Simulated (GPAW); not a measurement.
**ZrS2 (2H monolayer): G0W0 on several meshes in GPAW**

How does the mesh move the gap of ZrS2 (2H monolayer)?

Method: LDA and many-body steps on it, plane waves, in GPAW 26.7.0.

## 1. Starting point

The cell holds 3 atoms: 1 Zr and 2 S. Its edges and angles: a = 3.487 Å, b = 3.487 Å, c = 14.600 Å, α = 90.0°, β = 90.0°, γ = 120.0°. Vacuum lies along c.

Structure file:

```
Zr S
1.0
     3.48680    0.00000    0.00000
    -1.74340    3.01965    0.00000
     0.00000    0.00000   14.60000
Zr S
1 2
Direct
  0.33333 0.66667 0.50000
  0.66667 0.33333 0.60686
  0.66667 0.33333 0.39314
```

The structure was relaxed with LDA. The runs that relaxed it are not among those shown.

## 2. Empty states on the mesh, 12×12×1 mesh, 259 bands

This step: GPAW 26.7.0; DFT, LDA, plane waves, PAW.

The sums over transitions need many empty states on a uniform mesh; this step solves for them.

run.py

```python
import json
import numpy as np
from gpaw.mpi import world
from gpaw import GPAW

calc = GPAW('gs.gpw').fixed_density(kpts={'size': (12, 12, 1), 'gamma': True},
    parallel={'domain': 1, 'band': 1},
    txt='nscf.txt')
calc.diagonalize_full_hamiltonian(nbands=259)
calc.write('full.gpw', mode='all')
res = {}
kpts = calc.get_ibz_k_points()
res['kpts'] = kpts
res['eigenvalues'] = [calc.get_eigenvalues(kpt=k) for k in range(len(kpts))]
res['n_electrons'] = calc.get_number_of_electrons()

if world.rank == 0:
    with open('result.json', 'w') as f:
        json.dump(res, f, default=lambda x: x.tolist())
```

The run is started by

```bash
$ mpirun -n 8 gpaw python run.py
```

Numbers of over 12 decimals in the logs are rounded to 6 here.

Log:

```text
Diagonalizing LCAO Hamiltonian
Converting LCAO to pw mode
convergence criteria:
- Maximum integral of absolute [eigenst]ate change: 4e-08 eV^2 / valence electron
maximum number of iterations: 100

SCF iterations
|iter     |     time |      energy | eigst |  dens |
|iter:   1|  |             | +0.76 |       |
|iter:   2|  |             | -0.62 |       |
|iter:   3|  |             | -1.34 |       |
[...]
|iter:  12|  |             | -6.86 |       |
|iter:  13|  |             | -7.24 |       |
|iter:  14|  |             | -7.84c|       |
SCF steps: 14
  __  _  _
 | _ |_)|_||  |
 |__||  | ||/\| - 26.7.0

Input parameters:
  mode=PW(ecut=450.000000),
  convergence={'density': 1e-06, 'bands': -3},
  gpts=array([18, 18, 72]),
  kpts=MonkhorstPack(size=(12, 12, 1), gamma=True),
  maxiter=100,
  nbands=19,
  occupations=Occupations(name='fermi-dirac', width=0.001, fixmagmom=False),
  parallel={'domain': 1, 'band': 1},
  xc=XC(name='LDA')
Matrix size: 3279x3279
# Writing to full.gpw (mode='all')
  [... matrices ...]

timing:  # [seconds]
  Total: 114.112  # ━━━━━━━━━━━━━━━━━━━━━━━━━━━━━━━━━━━━━━━━━━━━━━━━━━━━━━━━━
```

The job ended after 2 min (8 MPI ranks of Arm Neoverse V1, shared host; peak memory 8.2 GiB; 16 min of CPU time).

This step gave:

- gap: 0.9006 eV
- k of the valence top: 0.1667, -0.0833, 0
- k of the conduction bottom: 0.4167, 0, 0
- least direct gap: 1.106 eV
- k points computed: 19
- lowest point of the top converged band, above the valence top: 76.4554 eV

On this mesh the gap is 0.901 eV.

## 3. 12×12×1

Now the one-shot GW correction: screening in the RPA, then the self-energy of the levels asked for.

This step: G0W0 on LDA, plane waves, PAW.

run.py

```python
import json
import numpy as np
from gpaw.mpi import world
from gpaw.response.g0w0 import G0W0

gw = G0W0('full.gpw',
    filename='gw',
    kpts=[0, 2, 6, 12],
    bands=(10, 14),
    ecut=48,
    nbands=116,
    truncation='2D',
    integrate_gamma='sphere',
    q0_correction=True,
    frequencies={'type': 'nonlinear', 'domega0': 0.15, 'omega2': 15.0},
    eta=0.1,
    nblocksmax=True)
gw.calculate()
res = {mode: {k: v for k, v in r.items() if k != 'sigma_eskwn'}
       for mode, r in gw.all_results.items()}

if world.rank == 0:
    with open('result.json', 'w') as f:
        json.dump(res, f, default=lambda x: x.tolist())
```

The run is started by

```bash
$ mpirun -n 8 gpaw python run.py
```

Log:

```text
Using integrator: PointIntegrator
NonLinearFrequencyDescriptor(from 0.000 to 95.411 eV, 176 points)
Nonperiodic BCs:  [False False  True]
Using integrator: PointIntegrator
NonLinearFrequencyDescriptor(from 0.000 to 95.411 eV, 176 points)
Nonperiodic BCs:  [False False  True]
Applying analytical 2D correction to W:
    Evaluating Gamma point contribution to W on a 13x13x1 grid
  ___  _ _ _
 |   || | | |
 | | || | | |
 |__ ||_____|
 |___|

BZ k-points: Symmetries present (total): 12

  [... matrices ...]
144 k-points: 12 x 12 x 1 Monkhorst-Pack grid + [1/24,1/24,0.000000]
19 k-points in the irreducible part of the Brillouin zone
       k-points in crystal coordinates                weights
   0:    -0.00000000   -0.00000000    0.00000000          1/144
   1:     0.08333333   -0.00000000    0.00000000          6/144
   2:     0.16666667   -0.08333333    0.00000000          6/144
   3:     0.16666667   -0.00000000    0.00000000          6/144
   4:     0.25000000   -0.08333333    0.00000000         12/144
   5:     0.25000000   -0.00000000    0.00000000          6/144
   6:     0.33333333   -0.16666667    0.00000000          6/144
   7:     0.33333333   -0.08333333    0.00000000         12/144
   8:     0.33333333   -0.00000000    0.00000000          6/144
   9:     0.33333333    0.33333333    0.00000000          2/144
          ...
  18:     0.50000000    0.50000000    0.00000000          3/144

Distributing spins, k-points and bands (1 x 4 x 4) over 1 process
Number of blocks: 8

Quasi particle states:
k-points (IBZ indices): [0, 2, 6, 12]
Band range: (10, 14)
  [... matrices ...]
Computational parameters:
Plane wave cut-off: 48 eV
Number of bands: 116
Coulomb cutoff: 2D
Broadening: 0.1 eV

fxc modes: GW
Kernel: RPA
Using full-frequency real axis integration
Summing all q:

Calculating screened Coulomb potential
2D Coulomb truncation
NonLinearFrequencyDescriptor(from 0.000 to 95.411 eV, 176 points)
Removing empty qpoint cache files...

Calculating chi0 body with:
    Ground state adapter containing:
    Number of spins: 1
    Number of kpoints: 144
    Number of irreducible kpoints: 19
    Number of completely occupied states: 12
    Number of partially occupied states: 12
    Occupied states memory: 4.271484375 M / cpu

    Linear response parametrization:
    q_c: [-2.0816681711721685e-17, -2.0816681711721685e-17, 0.0]
    Number of frequency points: 176
    Planewave cutoff: 48.0
    Number of bands: 116
    Number of planewaves: 95
    Broadening (eta): 0.1
    comm.size: 8
    kncomm.size: 1
    blockcomm.size: 8

    Memory estimate of potentially large arrays:
        chi0_wGG: 3.029633 M / cpu
Integrating chi0 body.

Symmetries of q_c:
    Direct symmetries (Uq -> q): 12
    Indirect symmetries (TUq -> q): 12
In total 24 allowed symmetries.

  [... matrices ...]
19 groups of equivalent kpoints. 86.805556% reduction.

Integral kind: spectral function
Integrating chi0 head and wings.

Symmetries of q_c:
    Direct symmetries (Uq -> q): 12
    Indirect symmetries (TUq -> q): 12
In total 24 allowed symmetries.

  [... matrices ...]
19 groups of equivalent kpoints. 86.805556% reduction.

Integral kind: spectral function wings

Calculating chi0 body with:
    Ground state adapter containing:
    Number of spins: 1
    Number of kpoints: 144
    Number of irreducible kpoints: 19
    Number of completely occupied states: 12
    Number of partially occupied states: 12
[... the further q-points ...]

Results:
f:      Occupation numbers
eps:     KS-eigenvalues [eV]
vxc:     KS vxc [eV]
exx:     Exact exchange [eV]
sigma:   Self-energies [eV]
dsigma:  Self-energy derivatives
Z:       Renormalization factors
qp:      QP-energies [eV]

k-point 0 (0): (-0.000, -0.000, 0.000)                GW
band       f     eps     vxc     exx   sigma  dsigma       Z      qp
                                                                   GW
  10   1.000  -2.473 -16.399 -18.322   1.931  -0.389   0.720  -2.467
  11   1.000  -2.346 -14.274 -16.993   2.236  -0.417   0.706  -2.686
  12   0.000   0.413 -15.375  -9.670  -3.820  -0.443   0.693   1.719
  13   0.000   2.008 -16.852 -11.565  -3.203  -0.356   0.737   3.546

k-point 1 (2): (0.167, -0.083, 0.000)                GW
band       f     eps     vxc     exx   sigma  dsigma       Z      qp
                                                                   GW
  10   1.000  -2.895 -16.038 -18.192   2.108  -0.419   0.705  -2.927
  11   1.000  -1.961 -15.220 -17.671   2.087  -0.387   0.721  -2.223
[...]
k-point 2 (6): (0.333, -0.167, 0.000)                GW
band       f     eps     vxc     exx   sigma  dsigma       Z      qp
                                                                   GW
[...]
k-point 3 (12): (0.417, -0.000, 0.000)                GW
band       f     eps     vxc     exx   sigma  dsigma       Z      qp
                                                                   GW
[...]
11   1.000  -2.328 -15.312 -17.950   2.303  -0.423   0.703  -2.563
  12   0.000  -1.061 -14.233  -9.616  -3.041  -0.344   0.744   0.112
  13   0.000   2.256 -18.283 -11.426  -4.429  -0.432   0.698   3.952
```

It took 4.3 min on 8 MPI ranks; peak memory 3.9 GiB.

Numbers from this step:

| Quantity | Value |
| --- | --- |
| G0W0 gap on the mesh | 2.334 eV |
| least direct G0W0 gap on the computed points | 2.676 eV |
| Z at the valence top | 0.7159 |
| Z at the conduction bottom | 0.7442 |
| starting gap on the mesh | 0.9006 eV |
| k of the valence top | 0.3333, -0.1667, 0 |
| k of the conduction bottom | 0.4167, 0, 0 |

The gap on the mesh goes from 0.90 eV to 2.33 eV, a correction of +1.43 eV.

## 4. Empty states on the mesh, 6×6×1 mesh, 126 bands

This step: DFT, LDA, plane waves, PAW.

run.py

```python
import json
import numpy as np
from gpaw.mpi import world
from gpaw import GPAW

calc = GPAW('gs.gpw').fixed_density(kpts={'size': (6, 6, 1), 'gamma': True},
    nbands=147,
    convergence={'bands': 126},
    txt='nscf.txt')
calc.write('full.gpw', mode='all')
res = {}
kpts = calc.get_ibz_k_points()
res['kpts'] = kpts
res['eigenvalues'] = [calc.get_eigenvalues(kpt=k) for k in range(len(kpts))]
res['n_electrons'] = calc.get_number_of_electrons()

if world.rank == 0:
    with open('result.json', 'w') as f:
        json.dump(res, f, default=lambda x: x.tolist())
```

The run is started by

```bash
$ mpirun -n 8 gpaw python run.py
```

Log:

```text
Diagonalizing LCAO Hamiltonian
Converting LCAO to pw mode
convergence criteria:
- Maximum integral of absolute [eigenst]ate change: 4e-08 eV^2 / valence electron
maximum number of iterations: 100

SCF iterations
|iter     |     time |      energy | eigst |  dens |
|iter:   1|  |             | +4.13 |       |
|iter:   2|  |             | +2.87 |       |
|iter:   3|  |             | +1.72 |       |
[...]
|iter:  12|  |             | -6.67 |       |
|iter:  13|  |             | -7.27 |       |
|iter:  14|  |             | -7.67c|       |
SCF steps: 14
  __  _  _
 | _ |_)|_||  |
 |__||  | ||/\| - 26.7.0

Input parameters:
  mode=PW(ecut=450.000000),
  convergence={'bands': 126},
  gpts=array([18, 18, 72]),
  kpts=MonkhorstPack(size=(6, 6, 1), gamma=True),
  maxiter=100,
  nbands=147,
  occupations=Occupations(name='fermi-dirac', width=0.001, fixmagmom=False),
  parallel={},
  xc=XC(name='LDA')
# Writing to full.gpw (mode='all')
  [... matrices ...]

timing:  # [seconds]
  Total: 0.063  # ━━━━━━━━━━━━━━━━━━━━━━━━━━━━━━━━━━━━━━━━━━━━━━━━━━━━━━━━━━━
```

Run time: 20 s. Hardware: 8 MPI ranks; peak memory 1.4 GiB.

This step gave:

```
gap                                                           : 0.9196 eV
k of the valence top                                          : 0.3333, -0.1667, 0
k of the conduction bottom                                    : 0.3333, 0, 0
least direct gap                                              : 1.106 eV
k points computed                                             : 7
lowest point of the top converged band, above the valence top : 46.12 eV
```

On this mesh the gap is 0.920 eV.

## 5. 6×6×1

This step: G0W0 on LDA, plane waves, PAW.

run.py

```python
import json
import numpy as np
from gpaw.mpi import world
from gpaw.response.g0w0 import G0W0

gw = G0W0('full.gpw',
    filename='gw',
    kpts=[0, 2, 3],
    bands=(10, 14),
    ecut=48,
    nbands=116,
    truncation='2D',
    integrate_gamma='sphere',
    q0_correction=True,
    frequencies={'type': 'nonlinear', 'domega0': 0.15, 'omega2': 15.0},
    eta=0.1,
    nblocksmax=True)
gw.calculate()
res = {mode: {k: v for k, v in r.items() if k != 'sigma_eskwn'}
       for mode, r in gw.all_results.items()}

if world.rank == 0:
    with open('result.json', 'w') as f:
        json.dump(res, f, default=lambda x: x.tolist())
```

The run is started by

```bash
$ mpirun -n 8 gpaw python run.py
```

Log:

```text
Using integrator: PointIntegrator
NonLinearFrequencyDescriptor(from 0.000 to 95.411 eV, 176 points)
Nonperiodic BCs:  [False False  True]
Using integrator: PointIntegrator
NonLinearFrequencyDescriptor(from 0.000 to 95.411 eV, 176 points)
Nonperiodic BCs:  [False False  True]
Applying analytical 2D correction to W:
    Evaluating Gamma point contribution to W on a 27x27x1 grid
  ___  _ _ _
 |   || | | |
 | | || | | |
 |__ ||_____|
 |___|

BZ k-points: Symmetries present (total): 12

  [... matrices ...]
36 k-points: 6 x 6 x 1 Monkhorst-Pack grid + [1/12,1/12,0.000000]
7 k-points in the irreducible part of the Brillouin zone
       k-points in crystal coordinates                weights
   0:     0.00000000    0.00000000    0.00000000          1/36
   1:     0.16666667    0.00000000    0.00000000          6/36
   2:     0.33333333   -0.16666667    0.00000000          6/36
   3:     0.33333333    0.00000000    0.00000000          6/36
   4:     0.33333333    0.33333333    0.00000000          2/36
   5:     0.50000000    0.33333333    0.00000000         12/36
   6:     0.50000000    0.50000000    0.00000000          3/36

Distributing spins, k-points and bands (1 x 3 x 4) over 1 process
Number of blocks: 8

Quasi particle states:
k-points (IBZ indices): [0, 2, 3]
Band range: (10, 14)
  [... matrices ...]
Computational parameters:
Plane wave cut-off: 48 eV
Number of bands: 116
Coulomb cutoff: 2D
Broadening: 0.1 eV

fxc modes: GW
Kernel: RPA
Using full-frequency real axis integration
Summing all q:

Calculating screened Coulomb potential
2D Coulomb truncation
NonLinearFrequencyDescriptor(from 0.000 to 95.411 eV, 176 points)
Removing empty qpoint cache files...

Calculating chi0 body with:
    Ground state adapter containing:
    Number of spins: 1
    Number of kpoints: 36
[...]
comm.size: 8
    kncomm.size: 1
    blockcomm.size: 8

    Memory estimate of potentially large arrays:
        chi0_wGG: 3.029633 M / cpu
Integrating chi0 body.

Symmetries of q_c:
    Direct symmetries (Uq -> q): 12
    Indirect symmetries (TUq -> q): 12
In total 24 allowed symmetries.

  [... matrices ...]
7 groups of equivalent kpoints. 80.555556% reduction.

Integral kind: spectral function
Integrating chi0 head and wings.

Symmetries of q_c:
    Direct symmetries (Uq -> q): 12
    Indirect symmetries (TUq -> q): 12
In total 24 allowed symmetries.

  [... matrices ...]
7 groups of equivalent kpoints. 80.555556% reduction.

Integral kind: spectral function wings

Calculating chi0 body with:
    Ground state adapter containing:
    Number of spins: 1
    Number of kpoints: 36
    Number of irreducible kpoints: 7
    Number of completely occupied states: 12
    Number of partially occupied states: 12
[... the further q-points ...]

Results:
f:      Occupation numbers
eps:     KS-eigenvalues [eV]
vxc:     KS vxc [eV]
exx:     Exact exchange [eV]
sigma:   Self-energies [eV]
dsigma:  Self-energy derivatives
Z:       Renormalization factors
qp:      QP-energies [eV]

k-point 0 (0): (0.000, 0.000, 0.000)                GW
band       f     eps     vxc     exx   sigma  dsigma       Z      qp
                                                                   GW
  10   1.000  -2.473 -16.399 -18.321   1.877  -0.385   0.722  -2.505
  11   1.000  -2.346 -14.274 -16.988   2.167  -0.407   0.711  -2.735
  12   0.000   0.413 -15.375  -9.666  -3.753  -0.430   0.700   1.780
[...]
k-point 1 (2): (0.333, -0.167, 0.000)                GW
band       f     eps     vxc     exx   sigma  dsigma       Z      qp
                                                                   GW
[...]
k-point 2 (3): (0.333, 0.000, 0.000)                GW
band       f     eps     vxc     exx   sigma  dsigma       Z      qp
                                                                   GW
[...]
12   0.000  -1.052 -14.530  -9.575  -3.197  -0.341   0.746   0.259
  13   0.000   2.060 -17.628 -11.163  -4.109  -0.422   0.703   3.718
```

It took 33 s on 8 MPI ranks; peak memory 2.5 GiB.

This step gave:

| Property | Result |
| --- | --- |
| G0W0 gap on the points computed | 2.522 eV |
| least direct G0W0 gap on the computed points | 2.773 eV |
| Z at the valence top | 0.7207 |
| Z at the conduction bottom | 0.7458 |
| starting gap on the mesh | 0.9196 eV |
| k of the valence top | 0.3333, -0.1667, 0 |
| k of the conduction bottom | 0.3333, 0, 0 |

Against G0W0 in GPAW (12×12×1 mesh, 116 bands, screening to 48 eV, full frequency, Hilbert transform), the gap moves by +0.189 eV.

## 6. The runs together

Times are wall times on 8 MPI ranks of Arm Neoverse V1, shared host, good to a factor of about two.

```tsv
run	mesh	bands	screening cutoff (eV)	DFT gap (eV)	gap on the mesh (eV)	direct (eV)	time
12×12×1	12×12×1	116	48	0.901	2.334	2.676	4.3 min
6×6×1	6×6×1	116	48	0.920	2.522	2.773	33 s
```

## 7. Outcome

- 12×12×1: 2.334 eV
- 6×6×1: 2.522 eV
- known limits: not at the basis limit; no spin-orbit coupling

What this shows: 6×6×1: +0.189 eV against 12×12×1, +0.019 eV of it in the start. Bands and cutoff are finite, so the gap is not at the basis limit. The miss can reach some tenths of an eV and take either sign; the mesh is an error of its own. These stock PAW sets were not made for GW. A denser mesh or path gives a starting gap of 0.83 eV: the GW mesh misses a band edge, so its gaps are not the fundamental one. The many-body steps are scalar-relativistic: spin-orbit coupling is not in them.

[Paths, hosts, dates, memory and timing lines, banners, echoed tables and standing remarks are left out of the program output.]

[Logs are printed without paths, hosts, clocks, repeated set-up lines and the standing remarks that a program may print on its own settings, such as how far it seeks lower states.]

[Runs of the session that timed out or met a known fault of the program may be left out.]

[Hosts, paths, dates, database ids (printed as entryN), source tags and the programs' standing remarks are cut or masked in the printed files.]
